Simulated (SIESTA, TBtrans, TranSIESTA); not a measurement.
# Green-function transport: Rh chain with one Pt atom in line (relaxed at zero bias, lead layers held), part 3 of 4

Aim: the current through Rh chain with one Pt atom in line (relaxed at zero bias, lead layers held) as the bias grows, with the potential solved under bias. The current runs along the third cell vector; the first and last atoms are layers of the leads.

SIESTA 5.4.2, TranSIESTA 5.4.2 and TBtrans 5.4.2; LDA, numerical atomic orbitals (DZP), PseudoDojo norm-conserving files converted to PSML; Green functions with half-infinite leads (the session's first sound run).

So far, transmission at the Fermi level: step 5 (transmission at zero bias) 4.87. Also open channels of the lead: step 5 5.99.

## (6) The open system under bias, bias 0.3 V

This step: LDA, numerical atomic orbitals (DZP), PseudoDojo norm-conserving files converted to PSML; open system by non-equilibrium Green functions (TranSIESTA 5.4.2).

The lower lead's level is set to +0.15 eV and the upper one's to -0.15 eV. The run starts from the density of the voltage before, since a large jump in bias often fails to converge.

Input file DEV.fdf:

```
SystemLabel DEV
NumberOfAtoms 13
NumberOfSpecies 2
%block ChemicalSpeciesLabel
  1 45 Rh
  2 78 Pt
%endblock ChemicalSpeciesLabel
LatticeConstant 1.0 Ang
%block LatticeVectors
  9.000000 0.000000 0.000000
  0.000000 9.000000 0.000000
  0.000000 0.000000 30.000000
%endblock LatticeVectors
AtomicCoordinatesFormat Ang
%block AtomicCoordinatesAndAtomicSpecies
  4.500000 4.500000 1.150000 1
  4.500000 4.500000 3.450000 1
  4.500000 4.500000 5.750000 1
  4.500000 4.500000 8.050000 1
  4.500000 4.500000 10.341928 1
  4.500000 4.500000 12.631057 1
  4.500000 4.500000 15.000007 2
  4.500000 4.500000 17.368990 1
  4.500000 4.500000 19.658064 1
  4.500000 4.500000 21.950000 1
  4.500000 4.500000 24.250000 1
  4.500000 4.500000 26.550000 1
  4.500000 4.500000 28.850000 1
%endblock AtomicCoordinatesAndAtomicSpecies
XC.Functional LDA
XC.Authors PW92
PAO.BasisSize DZP
PAO.EnergyShift 0.01 Ry
PAO.SplitNorm 0.15
Mesh.Cutoff 300 Ry
ElectronicTemperature 300 K
Spin non-polarized
MaxSCFIterations 120
SCF.MustConverge true
SCF.DM.Tolerance 0.002
SCF.H.Tolerance 0.03 eV
TS.SCF.DM.Tolerance 0.0001
TS.SCF.H.Tolerance 3.675e-04 Ry
SCF.Mixer.Method Pulay
SCF.Mixer.Weight 0.1
SCF.Mixer.History 4
WriteMullikenPop 1
%block kgrid.MonkhorstPack
  1 0 0 0.0
  0 1 0 0.0
  0 0 6 0.0
%endblock kgrid.MonkhorstPack
%block TS.Elecs
  Left
  Right
%endblock TS.Elecs
%block TS.Elec.Left
  HS ELEC.TSHS
  DM-init bulk
  chemical-potential Left
  semi-inf-direction -A3
  electrode-position 1
  bulk true
  Eta 0.0001 eV
  Out-of-core true
  tbt.Out-of-core false
%endblock TS.Elec.Left
%block TS.Elec.Right
  HS ELEC.TSHS
  DM-init bulk
  chemical-potential Right
  semi-inf-direction +A3
  electrode-position end -1
  bulk true
  Eta 0.0001 eV
  Out-of-core true
  tbt.Out-of-core false
%endblock TS.Elec.Right
%block TS.ChemPots
  Left
  Right
%endblock TS.ChemPots
%block TS.ChemPot.Left
  mu V/2
  contour.eq
    begin
      C-Left
      T-Left
    end
%endblock TS.ChemPot.Left
%block TS.Contour.C-Left
  part circle
  from -120.0 eV + V/2 to -10 kT + V/2
  points 40
  method g-legendre
%endblock TS.Contour.C-Left
%block TS.Contour.T-Left
  part tail
  from prev to inf
  points 10
  method g-fermi
%endblock TS.Contour.T-Left
%block TS.ChemPot.Right
  mu -V/2
  contour.eq
    begin
      C-Right
      T-Right
    end
%endblock TS.ChemPot.Right
%block TS.Contour.C-Right
  part circle
  from -120.0 eV - V/2 to -10 kT - V/2
  points 40
  method g-legendre
%endblock TS.Contour.C-Right
%block TS.Contour.T-Right
  part tail
  from prev to inf
  points 10
  method g-fermi
%endblock TS.Contour.T-Right
TS.Elecs.Neglect.Principal true
TS.Contours.Eq.Pole 2.5 eV
%block TS.Contours.nEq
  neq
%endblock TS.Contours.nEq
%block TS.Contour.nEq.neq
  part line
  from -|V|/2 - 5 kT to |V|/2 + 5 kT
  delta 0.02 eV
  method mid-rule
%endblock TS.Contour.nEq.neq
SaveElectrostaticPotential true
DM.UseSaveDM true
SolutionMethod transiesta
TS.Voltage 0.3 eV
TS.SCF.dQ.Converge false
TS.Contours.nEq.Eta 0.005 eV
```

Command:

```sh
> OMP_NUM_THREADS=1 mpirun -n 2 siesta DEV.fdf > main.scf0.3.out
```

The log of the run:

```text
[set-up: chosen lines alone; mixer, timer, moment and ruler lines and repeats of a warning are left out throughout]
                           *  WELCOME TO SIESTA  *
reinit: Reading from file DEV.fdf
reinit: System Label: DEV
Semicore shell(s) with  8 electrons included in the valence for Rh
Semicore shell(s) with  8 electrons included in the valence for Pt
# WARNING: This information might be incomplete!
siesta: System type = chain
initatomlists: Number of atoms, orbitals, and projectors:     13   247   248
redata: Spin configuration                          = none
redata: Mesh Cutoff                                 =   300.0000 Ry
redata: Max. number of SCF Iter                     =      120
Total number of electrons:   222.000000
siesta: k-grid: Number of k-points = 4
ts: Voltage                                         =    0.3000 Volts
ts: Electronic temperature                          =  300.000000 K
ts: Solution method                                 =    BTD
ts:           >> Electrodes <<
ts: >> Left
ts:   Semi-infinite direction for electrode         = negative wrt. E3
ts:   Chemical shift                                =    0.150000 eV
ts:   Electronic temperature                        =  300.000000 K
ts:   Bulk H, S in electrode region                 =    T
ts: >> Right
ts:   Semi-infinite direction for electrode         = positive wrt. E3
ts:   Chemical shift                                =   -0.150000 eV
ts:   Electronic temperature                        =  300.000000 K
ts:   Bulk H, S in electrode region                 =    T
ts:            >> Residual contour <<
ts:    Number of poles                              =   16
ts:    Number of poles                              =   16
ts:          >> Equilibrium contour <<
ts:         >> non-Equilibrium contour <<
 Left principal cell is perfect!
 Right principal cell is perfect!
Attempting to read DM, EDM from TSDE file... Succeeded...
                     *  WELCOME TO TRANSIESTA  *
InitMesh: MESH = 96 x 96 x 320 = 2949120
InitMesh: Mesh cutoff (required, used) =   300.000   314.456 Ry
[...]
transiesta: Charge distribution, target =    222.00000
Total charge                  [Q]  :    222.00671
Device                        [D]  :     85.21007
Left                          [E1] :    67.21233
Left                 / device [C1] :     0.79215
Right                         [E2] :    67.21233
Right                / device [C2] :     0.79217
Other                         [O]  :      0.78767
Excess charge                [dQ]  :  6.71344E-03
ts-q:         D        E1        C1        E2        C2         dQ
ts-q:    86.340    67.212     0.804    67.212     0.733  0.109E+01
[...]
iscf     Eharris(eV)        E_KS(eV)     FreeEng(eV)     dDmax    Ef(eV) dHmax(eV)
ts-scf:    1   -51747.977557   -51752.119169   -51752.119169  0.170240 -4.888845 10.009892
ts-q:    70.158    67.212     0.421    67.212     0.069 -0.161E+02
ts-scf:    2   -49168.172170   -51094.864124   -51094.864124  1.739617 -4.888845142.584051
ts-q:    85.936    67.212     0.804    67.212     0.756  0.708E+00
ts-scf:    3   -51767.920468   -51752.163054   -51752.163054  1.731419 -4.888845  7.007531
ts-q:    85.672    67.212     0.801    67.212     0.772  0.458E+00
ts-scf:    4   -51752.434900   -51752.288251   -51752.288251  0.023355 -4.888845  3.918352
ts-q:    84.796    67.212     0.801    67.212     0.783 -0.408E+00
ts-scf:    5   -51740.492249   -51747.955949   -51747.955949  0.110374 -4.888845  5.960582
ts-q:    85.240    67.212     0.801    67.212     0.782  0.350E-01
ts-scf:    6   -51752.538668   -51750.798320   -51750.798320  0.084431 -4.888845  0.766156
ts-q:    85.112    67.212     0.798    67.212     0.784 -0.940E-01
ts-scf:    7   -51749.423165   -51750.165640   -51750.165640  0.027247 -4.888845  1.118457
ts-q:    85.138    67.212     0.797    67.212     0.784 -0.685E-01
ts-scf:    8   -51750.324554   -51750.244309   -51750.244309  0.004172 -4.888845  0.986656
ts-q:    85.150    67.212     0.794    67.212     0.784 -0.607E-01
ts-scf:    9   -51750.085250   -51750.165958   -51750.165958  0.016212 -4.888845  0.961606
ts-q:    85.158    67.212     0.795    67.212     0.783 -0.515E-01
ts-scf:   10   -51750.289330   -51750.232234   -51750.232234  0.011430 -4.888845  0.551013
ts-q:    85.272    67.212     0.791    67.212     0.779  0.547E-01
ts-scf:   11   -51750.587739   -51750.432884   -51750.432884  0.029667 -4.888845  0.869506
ts-q:    85.226    67.212     0.793    67.212     0.781  0.129E-01
ts-scf:   12   -51750.415999   -51750.439294   -51750.439294  0.017619 -4.888845  0.242982
ts-q:    85.203    67.212     0.793    67.212     0.781 -0.112E-01
ts-scf:   13   -51750.098724   -51750.270984   -51750.270984  0.004699 -4.888845  0.196147
ts-q:    85.209    67.212     0.793    67.212     0.780 -0.545E-02
ts-scf:   14   -51750.325418   -51750.298192   -51750.298192  0.001433 -4.888845  0.126896
ts-q:    85.213    67.212     0.793    67.212     0.780 -0.150E-02
ts-scf:   15   -51750.323135   -51750.310680   -51750.310680  0.000684 -4.888845  0.069996
ts-q:    85.217    67.212     0.793    67.212     0.780  0.276E-02
ts-scf:   16   -51750.345516   -51750.328009   -51750.328009  0.001155 -4.888845  0.027213
ts-q:    85.217    67.212     0.793    67.212     0.780  0.283E-02
ts-scf:   17   -51750.330576   -51750.329361   -51750.329361  0.000379 -4.888845  0.022066
ts-q:    85.219    67.212     0.793    67.212     0.780  0.439E-02
ts-scf:   18   -51750.347254   -51750.338265   -51750.338265  0.000270 -4.888845  0.015847
ts-q:    85.219    67.212     0.793    67.212     0.780  0.416E-02
ts-scf:   19   -51750.339296   -51750.338814   -51750.338814  0.000178 -4.888845  0.008056
ts-q:    85.219    67.212     0.793    67.212     0.780  0.450E-02
ts-scf:   20   -51750.349230   -51750.343999   -51750.343999  0.000204 -4.888845  0.007457
ts-q:    85.218    67.212     0.793    67.212     0.780  0.348E-02
ts-scf:   21   -51750.333896   -51750.338973   -51750.338973  0.000170 -4.888845  0.007853
ts-q:    85.219    67.212     0.793    67.212     0.780  0.502E-02
ts-scf:   22   -51750.356207   -51750.347577   -51750.347577  0.000150 -4.888845  0.009201
ts-q:    85.218    67.212     0.793    67.212     0.780  0.411E-02
ts-scf:   23   -51750.341993   -51750.344807   -51750.344807  0.000113 -4.888845  0.006295
ts-q:    85.219    67.212     0.793    67.212     0.780  0.425E-02
ts-scf:   24   -51750.345922   -51750.345350   -51750.345350  0.000074 -4.888845  0.002899
SCF Convergence by DM+H criterion
max |DM_out - DM_in|         :     0.0000739651
max |H_out - H_in|      (eV) :     0.0028986269
     Q(TS) - Q(dev)          :     0.0042465630
SCF cycle converged after 24 iterations
[...]
siesta: E_KS(eV) =           -41788.8020
[...]
Max    1.326450    constrained
[...]
Max    1.228376    constrained
[...]
transiesta: Charge distribution, target =    222.00000
Total charge                  [Q]  :    222.00425
Device                        [D]  :     85.21859
Left                          [E1] :    67.21233
Left                 / device [C1] :     0.79302
Right                         [E2] :    67.21233
Right                / device [C2] :     0.78031
Other                         [O]  :      0.78767
Excess charge                [dQ]  :  4.24656E-03
[...]
siesta: Final energy (eV):
siesta:  Band Struct. =   -6907.127822
siesta:       Kinetic =   13786.318204
siesta:       Hartree =   32536.763560
siesta:         Edftu =       0.000000
siesta:       Eso     =       0.000000
siesta:    Ext. field =       0.000000
siesta:         Exch. =   -6208.466667
siesta:         Corr. =    -554.364584
siesta:     Bulk bias =       0.000000
siesta:   Exch.-corr. =   -6762.831251
siesta:  Ion-electron =  -80220.187718
siesta:       Ion-ion =   -1128.864827
siesta:       Ekinion =       0.000000
siesta: D3 dispersion =       0.000000
siesta:         Total =  -41788.802032
ts:         E-dN  =       2.978429
ts:     Band Stru =   -2715.860377
ts:       Kinetic =    5282.504514
ts:      Ion-elec =  -81677.917346
ts:         Total =  -51750.345350
siesta:         Fermi =      -4.888845
siesta: Atomic forces (eV/Ang):
siesta:      1    0.000000    0.000000   -0.095437
siesta:      2    0.000000    0.000000   -0.027176
siesta:      3    0.000000    0.000000   -0.018998
siesta:      4   -0.000000    0.000000    1.326450
siesta:      5    0.000000   -0.000000   -1.228376
siesta:      6    0.000000   -0.000000   -0.150967
siesta:      7    0.000000   -0.000000    0.201661
siesta:      8   -0.000000    0.000000    0.088738
siesta:      9    0.000000   -0.000000   -0.543923
siesta:     10    0.000000    0.000000    0.473660
siesta:     11   -0.000000    0.000000    0.006975
siesta:     12    0.000000    0.000000    0.032551
siesta:     13   -0.000000   -0.000000   -0.149827
siesta: ----------------------------------------
siesta:    Tot    0.000000    0.000000   -0.084671
[...]
WARNING: BASIS_ENTHALPY and BASIS_HARRIS_ENTHALPY files are deprecated. They will be removed in future releases.
[...]
Mulliken Atomic Populations:
Atom #   charge [q] valence [e]  Species
     1     0.000000   17.000000  Rh
     2    -0.000000   17.000000  Rh
     3     0.000182   16.999818  Rh
     4    -0.002857   17.002857  Rh
     5    -0.011559   17.011559  Rh
     6    -0.075896   17.075896  Rh
     7     0.168281   17.831719  Pt
     8    -0.062151   17.062151  Rh
     9    -0.023926   17.023926  Rh
    10     0.003227   16.996773  Rh
    11     0.000453   16.999547  Rh
    12     0.000001   16.999999  Rh
    13    -0.000000   17.000000  Rh
--------------------
 Total    -0.004247
[...]
dhscf: Vacuum level (max, mean) =    0.262974    0.107668 eV
[...]
Job completed
Job completed
```

It took 27 s on 2 MPI ranks of Arm Neoverse V2, shared host; peak memory 0.76 GiB.

This step gave:

```
excess charge of the open region : 0.00425 e
```

The potential energy less that at 0 V, bias 0.3 V oscillates, so the rows of the table below give means over windows of 2.34 Å about each position, cut where the curve ends. Its maxima inside the range that stand out by 2 % of the span (Å: eV): 7.9: 0.137, 10.3: 0.149, 12.6: 0.170, 15.1: 0.0812, 17.3: 0.138, 19.7: 0.289, 24.9: -0.136. Its minima: 6.2: 0.127, 9.7: 0.0907, 11.2: 0.0437, 14.0: -0.0129, 16.5: 0.0116, 18.3: -0.0763, 21.9: -0.168.

Electrostatic, mean over the points within 1.5 Å of the atoms' projections. Potential energy less that at 0 V, bias 0.3 V against z; means over each step:

```tsv
z (Å)	potential energy less that at 0 V, bias 0.3 V (eV)
1.17	0.145
3.51	0.135
5.85	0.128
8.19	0.129
10.53	0.0882
12.87	0.0758
15.21	0.0383
17.55	0.0123
19.89	0.0297
22.23	-0.159
24.57	-0.137
26.91	-0.140
29.25	-0.147
```

The open region is not held to a fixed charge; it ends 0.0043 electron over neutrality, which is small. The potential overshoots the leads' levels inside the junction.

## (7) Transmission and current under bias, bias 0.3 V

This step: LDA, numerical atomic orbitals (DZP), PseudoDojo norm-conserving files converted to PSML; open system by non-equilibrium Green functions (TBtrans 5.4.2).

The transmission is formed anew from the Hamiltonian under bias, and the current is its integral weighted by the difference of the leads' Fermi functions.

Input file TBT.fdf:

```
TS.Voltage 0.3 eV
%block TBT.k
  1 0 0 0.0
  0 1 0 0.0
  0 0 1 0.0
%endblock TBT.k
%block TBT.Contour.line
  from -2.0125 eV to 2.0125 eV
  delta 0.025 eV
  method mid-rule
%endblock TBT.Contour.line
TBT.T.Bulk true
TBT.DOS.Gf true
TBT.T.Eig 3
TBT.Elecs.Eta 0.0001 eV
TBT.DOS.A true
TBT.Current.Orb true
%include DEV.fdf
```

Command:

```sh
> OMP_NUM_THREADS=1 mpirun -n 2 tbtrans TBT.fdf > main.tbt0.3.out
```

The log of the run:

```text
[set-up: chosen lines alone; mixer, timer, moment and ruler lines and repeats of a warning are left out throughout]
                           *  WELCOME TO TBtrans  *
reinit: Reading from file TBT.fdf
reinit: System Label: DEV
tbt: Number of transport k-points = 1
tbt: Electronic temperature (reference)             =  300.0000 K
tbt: Voltage                                        =    0.3000 Volts
tbt:           >> Electrodes <<
tbt: >> Left
tbt:   Chemical shift                               =    0.150000 eV
tbt:   Electronic temperature                       =  300.000000 K
tbt:   Electrode self-energy imaginary Eta          =  0.1000E-03 eV
tbt: >> Right
tbt:   Chemical shift                               =   -0.150000 eV
tbt:   Electronic temperature                       =  300.000000 K
tbt:   Electrode self-energy imaginary Eta          =  0.1000E-03 eV
ts:              >> TBtrans contour <<
 Left principal cell is perfect!
 Right principal cell is perfect!
Region (5): [A]-device
  [ 5 -- 9 ]
  [ 1 -- 4 ]
  [ 5 -- 7 ]
  [ 10 -- 13 ]
  [ 7 -- 9 ]
Region (2): [TRI] device region
tbt: [memory] sum of electrode and sparse: 1.103 MB
tbt: Estimated file size of DEV.TBT.nc: 4.489 MB
[...]
Currents (ensure entire Fermi function window):
Left -> Right, V [V] / I [A]: 0.300000     V / 0.406736E-04 A
Left -> Right, V [V] / P [W]: 0.300000     V / -.616741E-05 W
```

Elapsed: 4.4 s, on 2 MPI ranks; peak memory 0.19 GiB.

Numbers from this step:

- transmission at the Fermi level: 3.473
- current: 8.13e-5 A, both spins

One spin; bias 0.3 V. The transmission by energy, zero at the mean Fermi level:

energy (eV), transmission and a bar from the least value:
```
   -2.000       2.86 ###############
   -1.900       2.86 ###############
   -1.800       2.85 ###############
   -1.700       2.85 ###############
   -1.600       2.84 ###############
   -1.500       2.84 ###############
   -1.400       2.83 ###############
   -1.300       2.79 ###############
   -1.200       2.83 ###############
   -1.100       2.83 ###############
   -1.000       2.82 ###############
   -0.900       3.05 #################
   -0.800       3.57 #####################
   -0.700       3.66 #####################
   -0.600       3.82 ######################
   -0.500       4.17 #########################
   -0.400       4.74 ##############################
   -0.375       4.80 ##############################
   -0.300       4.49 ############################
   -0.200       3.93 #######################
   -0.100       3.48 ####################
    0.000       3.47 ####################
    0.100       3.47 ####################
    0.200       3.45 ####################
    0.300       3.44 ####################
    0.400       3.43 ###################
    0.500       3.43 ###################
    0.600       3.44 ####################
    0.700       3.47 ####################
    0.800       2.85 ###############
    0.900       2.90 ###############
    1.000       0.91 
    1.100       0.90 
    1.200       0.90 
    1.300       0.91 
    1.400       0.92 
    1.500       0.92 
    1.600       0.93 
    1.700       0.94 
    1.800       0.95 
    1.900       0.96 
    2.000       0.96 #
```

The current is 81.3 μA for both spins, so I/V is 3.50 G0. TBtrans prints one spin, half of that. It rests on the potential of the step before, which overshoots the leads' levels, so it shares that doubt. By hand: Landauer's sum over the window from -0.15 to 0.15 eV: T at five even points is 3.72, 3.48, 3.47, 3.47, 3.46, Simpson's rule gives a mean of 3.49, and I ≈ 77.48 µS × 3.49 × 0.3 V = 81.2 μA, with sharp Fermi edges.

## (8) The open system under bias, bias 0.6 V

This step: LDA, numerical atomic orbitals (DZP), PseudoDojo norm-conserving files converted to PSML; open system by non-equilibrium Green functions (TranSIESTA 5.4.2).

The bias moves on to 0.6 V from the last converged density.

DEV.fdf: that of step 6 with these lines changed.

```diff
@@ -136,3 +136,3 @@
 SolutionMethod transiesta
-TS.Voltage 0.3 eV
+TS.Voltage 0.6 eV
 TS.SCF.dQ.Converge false
```

Command:

```sh
> OMP_NUM_THREADS=1 mpirun -n 2 siesta DEV.fdf > main.scf0.6.out
```

The log of the run:

```text
[...]
initatomlists: Number of atoms, orbitals, and projectors:     13   247   248
siesta: k-grid: Number of k-points = 4
ts: Voltage                                         =    0.6000 Volts
Attempting to read DM, EDM from TSDE file... Succeeded...
InitMesh: MESH = 96 x 96 x 320 = 2949120
[...]
iscf     Eharris(eV)        E_KS(eV)     FreeEng(eV)     dDmax    Ef(eV) dHmax(eV)
[...]
ts-scf:   25   -51750.196734   -51750.199332   -51750.199332  0.000307 -4.888845  0.009442
ts-q:    85.242    67.212     0.785    67.212     0.757 -0.286E-02
[...]
ts-q:    85.242    67.212     0.785    67.212     0.757 -0.270E-02
ts-scf:   28   -51750.199617   -51750.199045   -51750.199045  0.000050 -4.888845  0.002551
[...]
SCF Convergence by DM+H criterion
max |DM_out - DM_in|         :     0.0000496350
max |H_out - H_in|      (eV) :     0.0025513378
     Q(TS) - Q(dev)          :    -0.0027043346
SCF cycle converged after 28 iterations
Total charge                  [Q]  :    221.99730
Excess charge                [dQ]  : -2.70433E-03
siesta:         Total =  -41788.655728
siesta:         Fermi =      -4.888845
dhscf: Vacuum level (max, mean) =    0.369101    0.102954 eV
Job completed
```

Wall time 32 s (2 MPI ranks); peak memory 0.75 GiB.

The potential energy less that at 0 V, bias 0.6 V oscillates, so the rows of the table below give means over windows of 2.3 Å about each position, cut where the curve ends. Its maxima inside the range that stand out by 2 % of the span (Å: eV): 10.3: 0.290, 12.6: 0.351, 15.1: 0.115, 17.3: 0.123, 19.7: 0.486, 25.4: -0.279. Its minima: 9.7: 0.178, 11.2: 0.0880, 14.1: -0.0303, 16.7: 0.00696, 18.3: -0.164, 21.2: -0.348.

Electrostatic, mean over the points within 1.5 Å of the atoms' projections. The potential energy less that at 0 V, bias 0.6 V by z; means over each step:

```tsv
z (Å)	potential energy less that at 0 V, bias 0.6 V (eV)
1.15	0.290
3.45	0.269
5.75	0.253
8.05	0.250
10.35	0.181
12.65	0.170
14.95	0.0478
17.25	-0.00830
19.55	0.0557
21.85	-0.336
24.15	-0.286
26.45	-0.281
28.75	-0.293
```

The open region is not held to a fixed charge; it ends 0.0027 electron under neutrality, which is small. The potential overshoots the leads' levels inside the junction.

(Continued in part 4 of 4.)

[Logs are printed without paths, hosts, clocks, repeated set-up lines and the standing remarks that a program may print on its own settings, such as how far it seeks lower states.]

[Hosts, paths, dates, database ids (printed as entryN), source tags and the programs' standing remarks are cut or masked in the printed files.]

[The hand estimate by Mott's formula is printed only where it lies within 25 % of the full integral.]
